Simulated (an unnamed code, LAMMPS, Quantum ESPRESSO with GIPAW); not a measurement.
# NMR parameters of a model of borate glass, B16K2O25

Wanted: shifts and quadrupolar couplings for each kind of site, and the spectra that follow. The system is a borate glass of 43 atoms, B16K2O25.

### 1. Making the glass

A glass has no crystal structure to start from, so one is made by melting and cooling.

8 B2O3 and 1 K2O are placed at random in a cube, melted at 3000 K and cooled at 100 K/ps under a pair potential with partial charges, then annealed from 600 K and put through a short minimisation. The parameters are a working set for making starting structures, not a validated force field for this composition.

The input, glass.data:

```
glass

43 atoms
3 atom types

0 8.1180 xlo xhi
0 8.1180 ylo yhi
0 8.1180 zlo zhi

Masses

1 10.810 # B
2 39.098 # K
3 15.999 # O

Atoms # charge

1 1 1.4175 4.4957 5.1378 2.2109
2 1 1.4175 2.7760 6.1168 6.1598
3 1 1.4175 6.7024 2.8914 2.4505
4 1 1.4175 3.8268 0.9460 1.7412
5 1 1.4175 2.2474 5.0095 2.3943
6 1 1.4175 3.0805 8.0581 0.5100
7 1 1.4175 6.5773 1.3043 7.6914
8 1 1.4175 4.4640 5.2776 5.3330
9 1 1.4175 6.6376 4.7072 2.4643
10 1 1.4175 7.9489 2.5224 3.9808
11 1 1.4175 2.7918 3.4221 4.9147
12 1 1.4175 0.6499 2.9438 2.3280
13 1 1.4175 5.7085 4.0745 4.2779
14 1 1.4175 7.8704 7.8749 6.5013
15 1 1.4175 7.4883 5.5175 5.7765
16 1 1.4175 5.5003 1.9096 4.7155
17 2 0.4725 1.2721 6.8667 7.1865
18 2 0.4725 1.0741 4.6671 6.8140
19 3 -0.9450 1.9693 1.3279 2.9872
20 3 -0.9450 3.4373 2.7354 3.2076
21 3 -0.9450 5.8284 7.2479 5.9208
22 3 -0.9450 3.7766 7.6777 6.8373
23 3 -0.9450 3.3530 2.6251 6.9737
24 3 -0.9450 6.1056 3.2738 6.5783
[... 16 lines left out ...]
41 3 -0.9450 5.8910 7.4013 2.8736
42 3 -0.9450 7.2799 4.1326 7.6447
43 3 -0.9450 3.4661 6.6520 1.6286
```

The input, in.glass:

```
units metal
atom_style charge
boundary p p p
read_data glass.data
pair_style hybrid/overlay coul/dsf 0.25 8.0 buck 7.0 pedone 4.0
pair_coeff * * coul/dsf
pair_coeff 1 1 buck 484.4 0.35 0.0 # B-B
pair_coeff 1 1 pedone 0.0 1.0 1.0 20.0 # short-range wall
pair_coeff 1 2 pedone 0.0 1.0 1.0 20.0 # short-range wall
pair_coeff 1 3 buck 206941.81 0.124 35.0018 # B-O
pair_coeff 1 3 pedone 0.0 1.0 1.0 0.3 # short-range wall
pair_coeff 2 2 pedone 0.0 1.0 1.0 20.0 # short-range wall
pair_coeff 2 3 buck 2284.77 0.29 0.0 # K-O
pair_coeff 2 3 pedone 0.0 1.0 1.0 0.3 # short-range wall
pair_coeff 3 3 buck 9022.79 0.265 85.0921 # O-O
pair_coeff 3 3 pedone 0.0 1.0 1.0 30.0 # short-range wall
neigh_modify every 1 delay 0 check yes one 4000
minimize 1e-6 1e-6 300 3000
reset_timestep 0
timestep 0.001
velocity all create 3000 2051 mom yes rot yes
thermo_style custom step temp pe press vol density
thermo 5000
fix 1 all nvt temp 3000 3000 0.1
run 20000
unfix 1
timestep 0.002
thermo 1125
dump 1 all custom 2700 quench.dump id type xs ys zs
dump_modify 1 sort id
fix 2 all nvt temp 3000 300 0.1
run 13500
unfix 2
undump 1
thermo 2500
fix 3 all nvt temp 600 300 0.1
run 15000
unfix 3

minimize 1e-10 1e-8 2000 20000
write_dump all custom final.dump id type xs ys zs modify sort id
```

Command:

```bash
> lmp -in in.glass -log none -nocite
```

Numbers of over 12 decimals in the logs are rounded to 6 here.

Output:

```text
LAMMPS
  orthogonal box = (0 0 0) to (8.118 8.118 8.118)
  43 atoms
   Step          Temp          E_pair         E_mol          TotEng         Press
         0   0             -19.467283      0             -19.467283      856258.29
       257   0             -478.15777      0             -478.15777     -92.926274
Minimization stats:
  Stopping criterion = energy tolerance
  Energy initial, next-to-last, final =
     -19.467283  -478.157678024169  -478.157769351969
   Step          Temp          PotEng         Press          Volume        Density
         0   3000          -478.15777      32423.824      534.99182      2.0210185
      5000   2993.7932     -464.04546      15462.37       534.99182      2.0210185
     10000   2845.2548     -464.12518      96967.175      534.99182      2.0210185
     15000   2936.9368     -464.32307      48974.354      534.99182      2.0210185
     20000   3073.3519     -460.39538      4252.446       534.99182      2.0210185
   Step          Temp          PotEng         Press          Volume        Density
     20000   3073.3519     -460.39538      4252.446       534.99182      2.0210185
     20250   3104.5293     -461.64049      126556.71      534.99182      2.0210185
     21375   2454.7966     -465.51179      14218.378      534.99182      2.0210185
     22500   2433.3297     -461.8881      -22583.066      534.99182      2.0210185
     23625   1919.31       -463.86529      35357.209      534.99182      2.0210185
     24750   2438.1838     -469.89717      15193.229      534.99182      2.0210185
     25875   1953.9665     -466.95062      68184.775      534.99182      2.0210185
     27000   1663.1917     -471.86163      35011.929      534.99182      2.0210185
     28125   1085.4401     -472.55842     -26395.366      534.99182      2.0210185
     29250   1098.5268     -471.65113     -33393.318      534.99182      2.0210185
     30375   1023.6156     -475.94895     -35905.812      534.99182      2.0210185
     31500   764.72722     -476.25805     -13217.497      534.99182      2.0210185
     32625   528.43158     -478.2827       7373.5273      534.99182      2.0210185
     33500   339.92155     -479.84231     -27860.076      534.99182      2.0210185
   Step          Temp          PotEng         Press          Volume        Density
     33500   339.92155     -479.84231     -27860.076      534.99182      2.0210185
     35000   618.0395      -477.31995     -16560.678      534.99182      2.0210185
     37500   494.54758     -478.01904     -32415.327      534.99182      2.0210185
     40000   516.45341     -478.78992     -14727.572      534.99182      2.0210185
     42500   377.53        -478.12664     -14593.022      534.99182      2.0210185
     45000   322.77277     -478.5074      -1755.2314      534.99182      2.0210185
     47500   290.00102     -479.38905     -30123.065      534.99182      2.0210185
     48500   265.30597     -479.49512     -23360.014      534.99182      2.0210185
   Step          Temp          PotEng         Press          Volume        Density
     48500   265.30597     -479.49512     -23360.014      534.99182      2.0210185
     48545   265.30597     -481.14345     -21882.628      534.99182      2.0210185
Minimization stats:
  Stopping criterion = linesearch alpha is zero
  Energy initial, next-to-last, final =
     -479.495119078255  -481.143446237128  -481.143446237128
```

### 2. Relaxation by DFT

NMR parameters follow bond lengths and angles closely, so the start is relaxed by DFT first. Cell and atoms are free.

This step: DFT, PBE, plane-wave PAW, default files, scalar-relativistic, relaxation (unnamed code).

The input, input.yaml:

```yaml
crystal:
  lattice:
    - [8.118, 0.0, 0.0]
    - [0.0, 8.118, 0.0]
    - [0.0, 0.0, 8.118]
  atoms:
    - { symbol: B, position: [0.635823, 0.302536, 0.56633] }
    - { symbol: B, position: [0.454702, 0.736656, 0.797048] }
    - { symbol: B, position: [0.850528, 0.164703, 0.978884] }
    - { symbol: B, position: [0.824154, 0.272536, 0.301245] }
    - { symbol: B, position: [0.803395, 0.859264, 0.393941] }
    - { symbol: B, position: [0.585278, 0.556761, 0.059102] }
    - { symbol: B, position: [0.112804, 0.360993, 0.919305] }
    - { symbol: B, position: [0.739486, 0.621856, 0.613813] }
    - { symbol: B, position: [0.880003, 0.710594, 0.13319] }
    - { symbol: B, position: [0.267407, 0.239071, 0.48656] }
    - { symbol: B, position: [0.612665, 0.041015, 0.776391] }
    - { symbol: B, position: [0.228873, 0.524528, 0.652024] }
    - { symbol: B, position: [0.346382, 0.346875, 0.173404] }
    - { symbol: B, position: [0.046224, 0.99414, 0.582277] }
    - { symbol: B, position: [0.028184, 0.524813, 0.375513] }
    - { symbol: B, position: [0.958342, 0.778842, 0.818044] }
    - { symbol: K, position: [0.381998, 0.812175, 0.352417] }
    - { symbol: K, position: [0.249801, 0.96853, 0.055863] }
    - { symbol: O, position: [0.306158, 0.367353, 0.595075] }
    - { symbol: O, position: [0.999214, 0.6391, 0.251408] }
    - { symbol: O, position: [0.115146, 0.570021, 0.516327] }
    - { symbol: O, position: [0.911948, 0.965668, 0.475821] }
    - { symbol: O, position: [0.741781, 0.065489, 0.888962] }
    - { symbol: O, position: [0.585592, 0.173911, 0.669648] }
    - { symbol: O, position: [0.171595, 0.104147, 0.537413] }
    - { symbol: O, position: [0.72273, 0.733318, 0.482146] }
    - { symbol: O, position: [0.822652, 0.205015, 0.143992] }
    - { symbol: O, position: [0.984495, 0.245613, 0.90439] }
    - { symbol: O, position: [0.315982, 0.262436, 0.32132] }
    - { symbol: O, position: [0.224732, 0.343662, 0.050424] }
    - { symbol: O, position: [0.349766, 0.655589, 0.687465] }
    - { symbol: O, position: [0.519361, 0.895695, 0.770289] }
    - { symbol: O, position: [0.838913, 0.682029, 0.739835] }
    - { symbol: O, position: [0.136827, 0.485005, 0.803418] }
    - { symbol: O, position: [0.965994, 0.770086, 0.988666] }
    - { symbol: O, position: [0.798587, 0.849333, 0.223] }
    - { symbol: O, position: [0.690097, 0.257631, 0.4083] }
    - { symbol: O, position: [0.045178, 0.89792, 0.726242] }
    - { symbol: O, position: [0.506221, 0.653869, 0.939729] }
    - { symbol: O, position: [0.488155, 0.441278, 0.144369] }
    - { symbol: O, position: [0.95702, 0.36857, 0.357668] }
    - { symbol: O, position: [0.671525, 0.46424, 0.615678] }
    - { symbol: O, position: [0.750421, 0.587187, 0.095577] }
  symmetry: { detect: false }
kpoints:
  mp_grid: { grid: [2, 2, 2] }
scf:
  occupations: { method: fermi_dirac, width: 0.05 }
hamiltonian:
  xc: pbe
output:
  forces: true
  stress: true
relax:
  f_tol: 0.04
  max_steps: 160
  escape_saddle: false
  cell: { stress_tol: 0.4, fix: [] }
```

Command:

```bash
> dft run input.yaml --threads 8 --pin off --max-ram 14336MiB --backend cpu --events-out ev --progress --plain --runs-dir out
```

Output:

```text
Engine: dft, aarch64-unknown-linux-gnu
Pseudopotentials: kind: paw
Pseudopotential: B, paw, valence charge 3, recommended cutoff 420 eV (normal), B.paw
Pseudopotential: K, paw, valence charge 9, recommended cutoff 420 eV (normal), K.paw
Pseudopotential: O, paw, valence charge 6, recommended cutoff 420 eV (normal), O.paw
Functional definition: PBE
  parameter kappa = 0.804
  parameter beta = 0.066725
  exchange = pbe_x(kappa = kappa, mu = beta*pi^2/3)
  correlation = pbe_c(beta = beta)
Crystal: 43 atoms, lattice volume = 534.992 Å³
Basis set: ecut = 420 eV, 10443 PW (Γ), exchange–correlation on 120×120×120 points (8 copies of the dense FFT grid, shifted against one another)
Bands: 151, of which v1, the nominal top of the filled ones, is band 108 counted from 1 (107 counted from 0)
Symmetry: 1 space group operations
k-points: 8
Non-local potential: B, projectors of the file, l = 0: 2, l = 1: 2, l = 2: 1
Non-local potential: K, projectors of the file, l = 0: 3, l = 1: 2, l = 2: 2
Non-local potential: O, projectors of the file, l = 0: 2, l = 1: 2, l = 2: 1
PAW form: soft (Blöchl's): semilocal exchange-correlation on the pseudo side does not see the compensation charge
PAW one-centre angular grid: B, 110 points (default); XC on 64 Gauss nodes
PAW one-centre angular grid: K, 110 points (default); XC on 64 Gauss nodes
PAW one-centre angular grid: O, 110 points (default); XC on 64 Gauss nodes
Initial density: superposition of atomic densities (neutral atoms: chi_scale 0, normalization atom), corrected by the library's trained network
Initial wavefunctions: pseudopotential atomic-orbital guess
Functional: x = pbe(κ = 0.804, μ = 0.219515), c = pbe(β = 0.066725)
SCF iter   1: F=—  HF=-19788.065632 eV  |F-HF|=—  |Δ(HF+E_count)|=         —  Δρ=4.10e-3  dr2=7.68e-2  ethr=1.77e-3  ⟨swp⟩=7.0  Hψ=5922  notcnv=0  defer=191
preconditioner: auto → Resta (q_TF=auto, 2.346 Å⁻¹)  ε∞=3.2  [insulator: Δε(μ)=3.602 eV  Ē_g=15.856 eV  σ=0.050 eV  W_gap=1.00  n_scr=122 (ndim 8)  ℏωp=23.4 eV  f_vac=0.175  D(μ)=0.00/eV (n_scr^D=0)  ε∞_Penn≈3.2]
SCF iter   2: F=—  HF=-19788.062082 eV  |F-HF|=—  |Δ(HF+E_count)|=   3.55e-3  Δρ=1.95e-3  dr2=1.34e-2  ethr=3.56e-5  ⟨swp⟩=2.0  Hψ=2035  notcnv=0  defer=263
SCF iter   3: F=—  HF=-19788.064881 eV  |F-HF|=—  |Δ(HF+E_count)|=   2.80e-3  Δρ=7.53e-4  dr2=3.41e-3  ethr=6.21e-6  ⟨swp⟩=2.0  Hψ=1598  notcnv=0  defer=263
SCF iter   4: F=—  HF=-19788.065349 eV  |F-HF|=—  |Δ(HF+E_count)|=   4.68e-4  Δρ=1.96e-4  dr2=2.59e-4  ethr=1.58e-6  ⟨swp⟩=2.0  Hψ=1598  notcnv=0  defer=263
SCF iter   5: F=—  HF=-19788.065437 eV  |F-HF|=—  |Δ(HF+E_count)|=   8.86e-5  Δρ=1.15e-4  dr2=6.11e-5  ethr=1.20e-7  ⟨swp⟩=2.0  Hψ=1744  notcnv=0  defer=263
SCF iter   6: F=—  HF=-19788.065107 eV  |F-HF|=—  |Δ(HF+E_count)|=   3.30e-4  Δρ=3.16e-5  dr2=5.37e-6  ethr=2.83e-8  ⟨swp⟩=2.0  Hψ=1746  notcnv=0  defer=264
SCF iter   7: F=—  HF=-19788.065111 eV  |F-HF|=—  |Δ(HF+E_count)|=   3.70e-6  Δρ=1.44e-5  dr2=9.77e-7  ethr=2.48e-9  ⟨swp⟩=2.0  Hψ=1619  notcnv=0  defer=264
SCF iter   8: F=—  HF=-19788.065111 eV  |F-HF|=—  |Δ(HF+E_count)|=   1.18e-7  Δρ=5.49e-6  dr2=1.37e-7  ethr=4.53e-10  ⟨swp⟩=2.1  Hψ=1743  notcnv=0  defer=264
SCF iter   9: F=-19788.065111 eV  HF=-19788.065111 eV  |F-HF|=8.11e-9  |Δ(HF+E_count)|=   4.00e-8  Δρ=1.31e-6  dr2=1.10e-8  ethr=4.63e-11  ⟨swp⟩=4.0  Hψ=3428  notcnv=0
SCF 1 converged in 9 iterations: F = -19788.065111 eV  dr2 = 1.10e-8
[... from here on, the SCF cycles and remarks between the steps are left out, and one step in 2 is shown ...]
relax step   1: F+E_penalty+E_count = -19788.06511122 eV  Δ(F+E_penalty+E_count) = +0.000e0 eV  max|allowed force component| = 2.703e0 eV/Å  Δτ_max = 0.0000 Å  P = -9.010 GPa  Ω = 534.992 Å³  (9 SCF iters, dr2 threshold 1.00e-7 eV, accepted)
[...]
E_local      = -16557.670078  (includes V_loc(G=0)·N_el)
  E_nonlocal   = 1419.065349
  E_hartree    = 6130.898159
  E_xc         = -2612.662133
  E_vxc        = -3270.926967  (∫ρ·V_xc dr)
  E_paw        = -6797.556836  (= ΣΔE_a)
  E_vpaw       = -1021.920202  (= ΣTr[D̂ρ^β])
  E_aug_tail   = 0.064004  (compensation charges beyond the density's cutoff)
  E_ewald      = -7082.796248
  E_smearing   = -0.000000  (= −TS)
  E_closure    = -0.000000  (closes the sum)
  Σ components = -19794.861293   (vs F -19794.861293, Δ=0.00e0)
--- Forces (eV/Å), atoms counted from 1 ---
  atom   1  B      0.00896599     0.01862140     0.01148690
  atom   2  B      0.00946002    -0.00052013     0.00111054
  atom   3  B      0.01620200    -0.01547279     0.00744989
  atom   4  B     -0.01819613     0.00201527    -0.00435836
  atom   5  B     -0.02605521    -0.02328753     0.00705128
  atom   6  B     -0.00565128    -0.00488925    -0.01116295
  atom   7  B     -0.00066259    -0.00450429     0.00566712
  atom   8  B      0.01817263     0.02166054    -0.03176501
  atom   9  B     -0.00546577     0.00152455     0.00602164
  atom  10  B      0.00392200    -0.00221021    -0.02144207
  atom  11  B     -0.00701444    -0.01505183     0.01000229
  atom  12  B     -0.01320706     0.01315993    -0.01655046
  atom  13  B     -0.00947979    -0.00899776    -0.00143972
  atom  14  B      0.01383447     0.01656812    -0.01745877
[...]
atom  39  O      0.00463103     0.02839991     0.01156208
  atom  40  O      0.01802345    -0.00208349     0.00146961
  atom  41  O      0.00468628    -0.00143081    -0.00441918
  atom  42  O     -0.01672384    -0.01547437     0.01323374
  atom  43  O     -0.00654199    -0.00684557     0.00164080
  max |Σ_I F_I| component: 2.78e-5 eV/Å
--- Stress (GPa, compression-positive) ---
        0.093313      -0.229621      -0.030094
       -0.229608       0.143723       0.073721
       -0.030109       0.073703       0.006606
  P = ⅓ Tr σ = 0.0812 GPa (0.812 kbar)
--- Relaxed structure (102 steps of the walk, 96 accepted, 9 SCFs on fresh bases) ---
  F+E_penalty+E_count = -19794.86129283 eV   max|allowed force component| = 3.471e-2 eV/Å   (the final SCF, on the basis selected at the relaxed cell)
  cell:  # Å, volume = 545.4137 Å³
    - [8.668112, -2.818876, -0.703250]
    - [-2.818876, 9.349603, 1.025659]
    - [-0.703250, 1.025659, 7.593844]
  atoms:
    - { symbol: B, position: [0.591463, 0.211880, 0.553794] }
    - { symbol: B, position: [0.515496, 0.730384, 0.880235] }
    - { symbol: B, position: [0.765063, 0.229725, 1.014859] }
    - { symbol: B, position: [0.794026, 0.321670, 0.317075] }
    - { symbol: B, position: [0.860848, 0.793360, 0.344590] }
    - { symbol: B, position: [0.597486, 0.523277, 0.098821] }
    - { symbol: B, position: [0.065534, 0.369417, 0.900851] }
    - { symbol: B, position: [0.731712, 0.522632, 0.584406] }
    - { symbol: B, position: [0.936460, 0.699670, 0.115608] }
    - { symbol: B, position: [0.233244, 0.320619, 0.504856] }
    - { symbol: B, position: [0.540140, 0.011617, 0.851356] }
    - { symbol: B, position: [0.278444, 0.558550, 0.648961] }
    - { symbol: B, position: [0.286817, 0.361108, 0.173433] }
    - { symbol: B, position: [0.046498, 0.987324, 0.531960] }
    - { symbol: B, position: [0.085843, 0.583190, 0.366036] }
    - { symbol: B, position: [0.959692, 0.737854, 0.772747] }
    - { symbol: K, position: [0.543949, 0.886705, 0.350082] }
    - { symbol: K, position: [0.257210, 1.116594, -0.062517] }
    - { symbol: O, position: [0.268518, 0.403953, 0.637399] }
    - { symbol: O, position: [1.081702, 0.680199, 0.205711] }
    - { symbol: O, position: [0.241828, 0.638230, 0.471796] }
    - { symbol: O, position: [0.902037, 0.938579, 0.405139] }
    - { symbol: O, position: [0.583014, 0.115943, 0.975477] }
    - { symbol: O, position: [0.517565, 0.056986, 0.669462] }
    - { symbol: O, position: [0.167407, 0.148360, 0.561453] }
    - { symbol: O, position: [0.735023, 0.631492, 0.429476] }
    - { symbol: O, position: [0.832331, 0.294786, 0.169735] }
    - { symbol: O, position: [0.878681, 0.267000, 0.893480] }
    - { symbol: O, position: [0.264906, 0.392323, 0.326497] }
    - { symbol: O, position: [0.155383, 0.313284, 0.036654] }
    - { symbol: O, position: [0.461998, 0.687179, 0.714667] }
    - { symbol: O, position: [0.520953, 0.861809, 0.929520] }
[...]
- { symbol: O, position: [0.580012, 0.656963, 1.022066] }
    - { symbol: O, position: [0.441301, 0.369717, 0.157178] }
    - { symbol: O, position: [0.930168, 0.429365, 0.424755] }
    - { symbol: O, position: [0.612883, 0.348923, 0.595816] }
    - { symbol: O, position: [0.756520, 0.537539, 0.124820] }
[key lines of the parts left out:]
SCF converged after 4 iterations
Free energy (F): -19794.861293 eV
Fermi energy:    4.056139 eV
```

It took 20 min on 8 threads of Arm Neoverse N1, shared host; peak memory 3 GiB.

Step by step (22 of 111):

```csv
step,energy less that of the first step (eV),largest force component (eV/Å),pressure (GPa),volume (Å³)
1,0.0000,2.7028,-9.01,534.99
6,-4.9121,0.4446,-0.40,522.58
11,-5.5045,0.5830,0.93,502.27
17,-5.6616,0.2231,0.01,499.09
22,-5.7675,0.0904,-0.04,508.98
27,-5.8544,0.0812,0.02,513.82
32,-5.8498,0.0318,-0.01,517.99
38*,-5.9713,0.0399,0.15,530.71
43,-5.9605,0.0790,-0.02,543.53
48,-6.0574,0.1801,-0.07,553.31
53,-6.0774,0.0497,-0.03,554.58
59,-6.0962,0.0632,-0.06,552.95
64,-6.1462,0.1222,0.34,544.36
69,-6.1616,0.0791,-0.09,544.35
74,-6.2874,0.1408,-0.05,552.72
80,-6.3135,0.0700,0.00,551.07
85,-6.4464,0.1521,0.04,556.78
90,-6.5149,0.1873,-0.04,552.40
95,-6.6069,0.0830,0.08,545.83
101,-6.6443,0.0981,0.13,543.03
106,-6.7343,0.1208,-0.23,549.19
111*,-6.7962,0.0347,0.08,545.41
```

Relaxation steps marked * repeat the geometry before them on a plane-wave basis chosen anew for their cell, so energy and pressure can jump there. Other such steps can lie between the rows shown. Relaxation steps 15, 17, 66, 80, 94, 109 were tried and not accepted.

```csv
cell as run,before,after,change
a (Å),8.118,9.142,+12.6 %
b (Å),8.118,9.819,+21.0 %
c (Å),8.118,7.695,-5.2 %
α (°),90.00,75.15,-16.5 %
β (°),90.00,101.75,+13.1 %
γ (°),90.00,125.02,+38.9 %
volume (Å³/atom),12.44,12.68,+1.9 %
```

The atoms that moved most (Å, as changes of fractional coordinates times the final cell):

```csv
atom,dx,dy,dz,length
O23,-1.579,1.008,0.820,2.045
O29,-0.813,1.364,0.208,1.601
O36,1.321,-0.667,-0.304,1.510
K18,-0.270,1.242,-0.752,1.477
B3,-0.949,0.886,0.400,1.359
O26,0.431,-1.041,-0.513,1.238
K17,1.195,0.238,-0.055,1.220
B5,0.718,-0.829,-0.483,1.198
```

(Part 1 of 3 ends here.)

[Banner, clock, file and message-heading lines were taken out of the pw.x and gipaw.x logs.]

[Logs are printed without paths, hosts, clocks, repeated set-up lines and the standing remarks that a program may print on its own settings, such as how far it seeks lower states.]

[Hosts, paths, dates, database ids (printed as entryN), source tags and the programs' standing remarks are cut or masked in the printed files.]

[Where a shifted k mesh is named, it is that of the shielding runs; field gradients and relaxations by the unnamed code can have run on the unshifted mesh.]

[This study's Quantum ESPRESSO runs used a patched development version (8.0dev).]
